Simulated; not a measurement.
# CsPbCl3 (model cell, started as cubic perovskite with Pb in the octahedra): a soft mode frozen in, part 2 of 3

Wanted: the energy along a soft mode of CsPbCl3 (model cell, started as cubic perovskite with Pb in the octahedra) and the structure at the end.

DFT PBEsol, scalar-relativistic, plane waves, PAW.

So far. Step 4 (The mode frozen in, largest atomic shift 0.14 Å): The run ends at a pressure of -0.03 GPa, with forces up to 0.0016 eV/Å. Step 5 (Energy along the mode, all amplitudes (two of the runs …): The lowest of the steps tried is at 0.14 Å, 0.024 meV/atom below the parent; the bottom of the well need not coincide with a step.

**6. Relaxing from the distorted cell**

Starting from the lowest point found, all atoms and the cell are let go, so that strain and other modes of the same symmetry can join in.

File input.yaml:

```yaml
crystal:
  lattice:
    - [5.6255042697, 0.0, 0.0]
    - [0.0, 5.6255042697, 0.0]
    - [0.0, 0.0, 5.6255042697]
  atoms:
    - { symbol: Cs, position: [0.0, 0.0, 0.0] }
    - { symbol: Pb, position: [0.5, 0.5, 0.5] }
    - { symbol: Cl, position: [0.5, 0.5175975245, 0.0] }
    - { symbol: Cl, position: [0.5, 0.0, 0.5175975245] }
    - { symbol: Cl, position: [0.0, 0.4824024755, 0.4824024755] }
kpoints:
  mp_grid: { grid: [4, 4, 4] }
hamiltonian:
  xc: pbesol
scf:
  occupations: { method: fixed }
output:
  forces: true
  stress: true
  eigenvalues: true
relax:
  adjacent_minimum: "off"
  f_tol: 0.002
  max_steps: 120
  cell: { stress_tol: 0.03 }
```

Run with:

```bash
$ dft run input.yaml --threads 8 --pin off --max-ram 14336MiB --backend cpu --events-out ev --progress --plain --runs-dir out
```

Numbers of over 12 decimals in the logs are rounded to 6 here.

What it wrote:

```text
[...]
Crystal: 5 atoms, lattice volume = 178.026 Å³
Basis set: ecut = 420 eV, 3431 PW (Γ), exchange–correlation on 80×80×80 points (8 copies of the dense FFT grid, shifted against one another)
Bands: 27, of which v1, the nominal top of the filled ones, is band 22 counted from 1 (21 counted from 0)
Symmetry: 4 space group operations
[...]
k-points: 21 of 64 (time reversal used)
[...]
SCF iter   1: F=—  HF=-20530.609345 eV  |F-HF|=—  |Δ(HF+E_count)|=         —  Δρ=2.93e-3  dr2=2.42e-2  ethr=1.77e-3  ⟨swp⟩=5.0  Hψ=2378  notcnv=0  defer=52
[...]
SCF iter   6: F=-20530.601515 eV  HF=-20530.601515 eV  |F-HF|=8.97e-9  |Δ(HF+E_count)|=   9.50e-7  Δρ=1.93e-6  dr2=1.09e-8  ethr=2.27e-10  ⟨swp⟩=13.2  Hψ=3458  notcnv=0
SCF 1 converged in 6 iterations: F = -20530.601515 eV  dr2 = 1.09e-8
[...]
relax step   1: F+E_penalty+E_count = -20530.60151488 eV  Δ(F+E_penalty+E_count) = +0.000e0 eV  max|allowed force component| = 1.414e-3 eV/Å  Δτ_max = 0.0000 Å  P = -0.032 GPa  Ω = 178.026 Å³  (6 SCF iters, dr2 threshold 1.00e-7 eV, accepted)
Crystal: 5 atoms, lattice volume = 177.882 Å³
[...]
iter 1 solved again at ethr=1.82e-8 eV; its pass at ethr=3.10e-3 eV (dr2=8.00e-6 eV) is discarded
[...]
SCF iter   4: F=-20530.601565 eV  HF=-20530.601565 eV  |F-HF|=1.76e-9  |Δ(HF+E_count)|=   2.25e-9  Δρ=1.20e-6  dr2=3.68e-9  ethr=2.36e-11  ⟨swp⟩=8.4  Hψ=3529  notcnv=0
SCF 2 converged in 4 iterations: F = -20530.601565 eV  dr2 = 3.68e-9
relax step   2: F+E_penalty+E_count = -20530.60156451 eV  Δ(F+E_penalty+E_count) = -4.963e-5 eV  max|allowed force component| = 7.946e-4 eV/Å  Δτ_max = 0.0005 Å  P = -0.011 GPa  Ω = 177.882 Å³  energy of the carried Pulay correction = +4.229e-6 eV  (4 SCF iters, dr2 threshold 1.04e-8 eV, accepted)
[...]
SCF iter   1: F=—  HF=-20530.601570 eV  |F-HF|=—  |Δ(HF+E_count)|=         —  Δρ=1.44e-6  dr2=3.37e-9  ethr=1.48e-7  ⟨swp⟩=3.1  Hψ=4040  notcnv=0  defer=62
eigensolver tolerance schedule: the retry pair's looser diagonalisation over-reported the residual by 19277.17 of it (diagonalisation noise at 11.36 of the residual, at the tolerance the schedule requests for it); recorded, not acted on — ethr = c·dr2/N_el stays at c = 1.0e-1
[...]
SCF iter   2: F=—  HF=-20530.601561 eV  |F-HF|=—  |Δ(HF+E_count)|=   9.53e-6  Δρ=8.65e-7  dr2=1.72e-9  ethr=7.67e-12  ⟨swp⟩=3.5  Hψ=1484  notcnv=0  defer=56
[...]
SCF iter   5: F=-20530.601561 eV  HF=-20530.601561 eV  |F-HF|=3.64e-12  |Δ(HF+E_count)|=  3.64e-12  Δρ=6.32e-8  dr2=7.05e-12  ethr=1.00e-12  ⟨swp⟩=14.2  Hψ=3756  notcnv=0
SCF 3 converged in 5 iterations: F = -20530.601561 eV  dr2 = 7.05e-12
relax step   3: F+E_penalty+E_count = -20530.60156084 eV  Δ(F+E_penalty+E_count) = +3.672e-6 eV  max|allowed force component| = 7.966e-4 eV/Å  Δτ_max = 0.0000 Å  P = -0.011 GPa  Ω = 177.882 Å³  stress off target by 2.60e-2 GPa  SCF on the basis re-selected at this cell (its energy is not comparable with the rows above)  (5 SCF iters)
basis re-selected at this cell: Δ(F+E_penalty+E_count) = +3.672e-6 eV, ΔP = -0.000 GPa vs the last step (what re-selecting the basis moved, of the pressure what is left beyond the Pulay correction that the steps carried, after the strain that the cell walked since its last selection, with what the two solves' SCF thresholds leave and, on support functions, any second-order correction that the steps lacked; it is no m [...]
SCF converged after 5 iterations
Free energy (F): -20530.601561 eV
[...]
Internal energy: -20530.601561 eV  (E = F + TS)
E sigma→0 (E₀):  -20530.601561 eV
Fermi energy:    3.835922 eV
[...]
--- Forces (eV/Å), atoms counted from 1 ---
  atom   1  Cs    -0.00000000    -0.00076310    -0.00076310
  atom   2  Pb     0.00000000    -0.00058352    -0.00058352
  atom   3  Cl    -0.00000000     0.00008438     0.00079655
  atom   4  Cl    -0.00000000     0.00079655     0.00008438
  atom   5  Cl     0.00000000     0.00046562     0.00046562
  max |Σ_I F_I| component: 6.91e-8 eV/Å
--- Stress (GPa, compression-positive) ---
       -0.026005       0.000000       0.000000
        0.000000      -0.003799      -0.013329
        0.000000      -0.013329      -0.003799
  P = ⅓ Tr σ = -0.0112 GPa (-0.112 kbar)
--- Band table (eV; the first three rows and the last of 21) ---
  k-point 0: bands = [... 18 lower, 1.3159, 1.4067, 1.4162, 1.4277, 7.1362, 8.1368, 8.1507, 9.0167, ... 1 higher]
  k-point 1: bands = [... 18 lower, 1.2871, 1.3659, 1.3677, 1.5199, 7.6305, 8.3826, 8.5481, 8.6566, ... 1 higher]
  k-point 2: bands = [... 18 lower, 1.2552, 1.3166, 1.3190, 2.2181, 6.7847, 8.5136, 9.0546, 9.0556, ... 1 higher]
  k-point 20: bands = [... 18 lower, 1.7186, 1.7412, 1.7439, 3.8359, 5.7133, 5.7215, 5.7373, 8.9265, ... 1 higher]
--- Relaxed structure (2 steps of the walk, 2 accepted, 1 SCFs on fresh bases) ---
  F+E_penalty+E_count = -20530.60156084 eV   max|allowed force component| = 7.966e-4 eV/Å   (the final SCF, on the basis selected at the relaxed cell)
  cell:  # Å, volume = 177.8817 Å³
    - [5.621925, 0, 0]
    - [0, 5.625007, -0.00175281]
    - [0, -0.00175281, 5.625007]
  atoms:
    - { symbol: Cs, position: [0, -5.6515957824582964e-5, -5.6515957824582964e-5] }
    - { symbol: Pb, position: [0.500000, 0.500024, 0.500024] }
    - { symbol: Cl, position: [0.500000, 0.517549, 6.513702515474489e-5] }
    - { symbol: Cl, position: [0.500000, 6.513702515474489e-5, 0.517549] }
    - { symbol: Cl, position: [0, 0.482418, 0.482418] }
```

Run time: 9.1 s. Hardware: 8 threads of AMD EPYC 7R43, shared host; peak memory 0.66 GiB.

Little changed from the start: no atom moved by 0.005 Å and no cell edge by 0.1 %.

Numbers from this step:

```yaml
pressure: -0.01120 GPa
gap_on_the_k_mesh: 1.877 eV
volume_per_atom: 35.58 Å³
```

The distorted start has space group Amm2; the relaxation ends in Amm2.

**7. Modes of the new phase**

A relaxed structure may still be a saddle point, so its zone-centre modes are computed. The response to a homogeneous field gives the Born charges and the dielectric tensor, and its change with displacement the Raman tensors.

File input.yaml:

```yaml
crystal:
  lattice:
    - [5.6219253101, 0.0, 0.0]
    - [0.0, 5.6250070884, -0.0017528133]
    - [0.0, -0.0017528133, 5.6250070884]
  atoms:
    - { symbol: Cs, position: [0.0, -5.6516e-05, -5.6516e-05] }
    - { symbol: Pb, position: [0.5, 0.5000244762, 0.5000244762] }
    - { symbol: Cl, position: [0.5, 0.5175485967, 6.5137e-05] }
    - { symbol: Cl, position: [0.5, 6.5137e-05, 0.5175485967] }
    - { symbol: Cl, position: [0.0, 0.482418306, 0.482418306] }
kpoints:
  mp_grid: { grid: [4, 4, 4] }
hamiltonian:
  xc: pbesol
scf:
  occupations: { method: fixed }
output:
  eigenvalues: true
phonons:
  method: dfpt
  dielectric: true
  rigid_motions: translations
  raman: true
```

What it wrote:

```text
[...]
Crystal: 5 atoms, lattice volume = 177.882 Å³
Basis set: ecut = 420 eV, 3431 PW (Γ), exchange–correlation on 80×80×80 points (8 copies of the dense FFT grid, shifted against one another)
Bands: 27, of which v1, the nominal top of the filled ones, is band 22 counted from 1 (21 counted from 0)
Symmetry: 4 space group operations
k-points: 36 of 64 (irreducible under 1 space group operation, time reversal used)
[...]
SCF iter   1: F=—  HF=-20530.609419 eV  |F-HF|=—  |Δ(HF+E_count)|=         —  Δρ=2.93e-3  dr2=2.42e-2  ethr=1.77e-3  ⟨swp⟩=5.0  Hψ=4059  notcnv=0  defer=93
[...]
SCF iter   9: F=-20530.601561 eV  HF=-20530.601561 eV  |F-HF|=1.46e-11  |Δ(HF+E_count)|=  4.00e-11  Δρ=5.23e-8  dr2=5.88e-12  ethr=1.00e-12  ⟨swp⟩=14.7  Hψ=6985  notcnv=0
SCF 1 converged in 9 iterations: F = -20530.601561 eV  dr2 = 5.88e-12
[...]
NSCF: frozen V_eff on 2 k-points
[...]
Bands: 23, of which v1, the nominal top of the filled ones, is band 22 counted from 1 (21 counted from 0)
k-points: 150
[...]
Eigensolver: Dense (150 Hₖ)
SCF iter   1: F=—  HF=-20530.612649 eV  |F-HF|=—  |Δ(HF+E_count)|=         —  Δρ=3.79e-4  dr2=2.42e-4  ethr=1.00e-1
[...]
SCF iter   7: F=-20530.612589 eV  HF=-20530.612589 eV  |F-HF|=5.09e-11  |Δ(HF+E_count)|=   1.26e-9  Δρ=8.98e-8  dr2=1.47e-11  ethr=2.49e-12
SCF 1 converged in 7 iterations: F = -20530.612589 eV  dr2 = 1.47e-11
[...]
WARN: field response: the Raman tensors and χ⁽²⁾ stand inside a basis, whose 10×10×10 points do not settle the susceptibility there: take them as unconverged, whatever they are read to err by, and compare with a denser kpoints.mp_grid
[...]
SCF converged after 9 iterations
Free energy (F): -20530.601561 eV
[...]
Internal energy: -20530.601561 eV  (E = F + TS)
E sigma→0 (E₀):  -20530.601561 eV
Fermi energy:    3.835922 eV
[...]
--- Band table (eV; the first three rows and the last of 36) ---
  k-point 0: bands = [... 18 lower, 1.3159, 1.4067, 1.4162, 1.4277, 7.1362, 8.1368, 8.1507, 9.0166, ... 1 higher]
  k-point 1: bands = [... 18 lower, 1.2871, 1.3659, 1.3677, 1.5199, 7.6305, 8.3826, 8.5481, 8.6566, ... 1 higher]
  k-point 2: bands = [... 18 lower, 1.2552, 1.3166, 1.3190, 2.2181, 6.7847, 8.5136, 9.0546, 9.0556, ... 1 higher]
  k-point 35: bands = [... 18 lower, 1.7186, 1.7412, 1.7439, 3.8359, 5.7133, 5.7215, 5.7373, 8.9265, ... 1 higher]
[...]
k mesh reduced under 1 symmetry operation, with k and −k counted as one. Each operation leaves every solved perturbation unchanged. A smaller set is not considered because the run solves the response to a homogeneous field
  ASR residual: 1.139e-4 → 0.000e0 eV/Å²; symmetrization residual: 3.749e-5 eV/Å²
  ASR residual per site (eV/Å²): 3.60e-5 1.14e-4 8.16e-5 8.16e-5 5.36e-5
[...]
ε∞ (high-frequency dielectric tensor):
        4.013843     0.000000     0.000000
        0.000000     4.022701    -0.006713
        0.000000    -0.006713     4.022701
[...]
Born effective charges Z* (e; rows j = field, columns β = displacement):
    site 0:
         1.32371    0.00000    0.00000
         0.00000    1.32010    0.00246
        -0.00000    0.00246    1.32010
    site 1:
         3.92518    0.00000   -0.00000
         0.00000    3.94515   -0.00715
         0.00000   -0.00715    3.94515
    site 2:
        -0.72583    0.00000   -0.00000
         0.00000   -0.73023    0.01129
        -0.00000   -0.00320   -3.80699
    site 3:
        -0.72583    0.00000    0.00000
         0.00000   -3.80699   -0.00320
         0.00000    0.01129   -0.73023
    site 4:
        -3.79723    0.00000   -0.00000
        -0.00000   -0.72802   -0.00341
         0.00000   -0.00341   -0.72802
  Z* charge neutrality: 8.948e-3 e pre-enforcement
  solved inside a basis spanned on kpoints, on 10×10×10 k-points transformed towards the longest dipole, which do not settle them: ε∞ is read to err by 3.5e-2, Z* by 1.3e-1 e (field_mesh: kpoints solves on kpoints); Z* is corrected for what the basis lacks
  Raman tensors (in the event stream and the table raman_tensors.tsv): an entry may err by 2.4e-1 Å², one of the second-order susceptibility by 6.8e-2 pm/V (basis, points and sum rule); their sum over the sites missed zero by 1.747e-4 Å² ahead of its enforcement
  optical modes at Γ without the LO–TO term, one row a degenerate level:
      ω (cm⁻¹)  modes    IR ((D/Å)²/amu)  static Raman (Å⁴/amu)  depolarisation
        -24.82      1             0.8622                 0.6894           0.750
        -23.63      1             0.8815                 0.3571           0.750
        -19.37      1             0.8599                 2.2822           0.672
          2.66      1             0.0000                 0.4422           0.750
          9.93      1             0.0018                 1.3727           0.750
         18.94      1             0.0054                 9.0446           0.051
         46.11      1             0.2278                 0.5971           0.750
         46.59      1             0.2225                 1.6122           0.750
         48.84      1             0.3347                 5.6603           0.750
        128.31      1            11.1280                 0.2669           0.750
        129.46      1            10.9799                 0.1014           0.750
        130.34      1            10.9049                 0.8471           0.750
  optical modes at Γ + LO–TO along q̂ = [1.0000, 0.0000, 0.0000]:
      ω (cm⁻¹)  modes    IR ((D/Å)²/amu)  static Raman (Å⁴/amu)  depolarisation
        -24.82      1             0.8622                 0.6894           0.750
        -19.37      1             0.8599                 2.2822           0.672
          2.66      1             0.0000                 0.4422           0.750
          9.93      1             0.0018                 1.3727           0.750
         15.15      1             0.0735                 0.1555           0.750
         18.94      1             0.0054                 9.0446           0.051
         46.59      1             0.2225                 1.6122           0.750
         48.84      1             0.3347                 5.6603           0.750
         49.09      1             0.0376                 0.7029           0.750
        128.31      1            11.1280                 0.2669           0.750
        130.34      1            10.9049                 0.8471           0.750
        227.60      1            11.9781                 0.7007           0.750
  optical modes at Γ + LO–TO along q̂ = [0.0000, 1.0000, 0.0000]:
      ω (cm⁻¹)  modes    IR ((D/Å)²/amu)  static Raman (Å⁴/amu)  depolarisation
        -23.63      1             0.8815                 0.3571           0.750
        -22.66      1             0.8441                 1.2794           0.709
          2.66      1             0.0000                 0.4422           0.750
          9.81      1             0.0035                 1.2572           0.742
         16.21      1             0.0655                 2.5263           0.139
         19.42      1             0.0204                 7.6030           0.079
         46.11      1             0.2278                 0.5971           0.750
         47.22      1             0.2236                 2.2948           0.750
         51.55      1             0.1006                 6.1599           0.750
        129.33      1            11.0144                 0.5632           0.750
        129.46      1            10.9799                 0.1014           0.750
        227.77      1            12.0474                 0.3433           0.750
  optical modes at Γ + LO–TO along q̂ = [0.0000, 0.0000, 1.0000]:
      ω (cm⁻¹)  modes    IR ((D/Å)²/amu)  static Raman (Å⁴/amu)  depolarisation
        -23.63      1             0.8815                 0.3571           0.750
        -22.66      1             0.8441                 1.2794           0.709
          2.66      1             0.0000                 0.4422           0.750
          9.81      1             0.0035                 1.2572           0.742
         16.21      1             0.0655                 2.5263           0.139
         19.42      1             0.0204                 7.6030           0.079
         46.11      1             0.2278                 0.5971           0.750
         47.22      1             0.2236                 2.2948           0.750
         51.55      1             0.1006                 6.1599           0.750
        129.33      1            11.0144                 0.5632           0.750
        129.46      1            10.9799                 0.1014           0.750
        227.77      1            12.0474                 0.3433           0.750
```

Elapsed: 10 min, on 8 threads; peak memory 4.2 GiB.

Numbers from this step:

```
sum-rule residual before enforcement                    : 1.14e-4 eV/Å²
miss of the charge sum rule                             : 0.008948 e
estimated error of the dielectric tensor                : 0.03488
estimated error of the Born charges                     : 0.1309 e
point group                                             : mm2
highest optical mode at the zone centre (no LO-TO term) : 130.3 cm⁻¹
lowest optical zone-centre mode                         : -24.82 cm⁻¹
mean high-frequency dielectric constant                 : 4.020
largest Born charge (third of the trace)                : 3.938 e
top of the zone-centre spectrum with the field          : 227.8 cm⁻¹
```

(Continued in part 3 of 3.)

[Logs are printed without paths, hosts, clocks, repeated set-up lines and the standing remarks that a program may print on its own settings, such as how far it seeks lower states.]

[Hosts, paths, dates, database ids (printed as entryN), source tags and the programs' standing remarks are cut or masked in the printed files.]
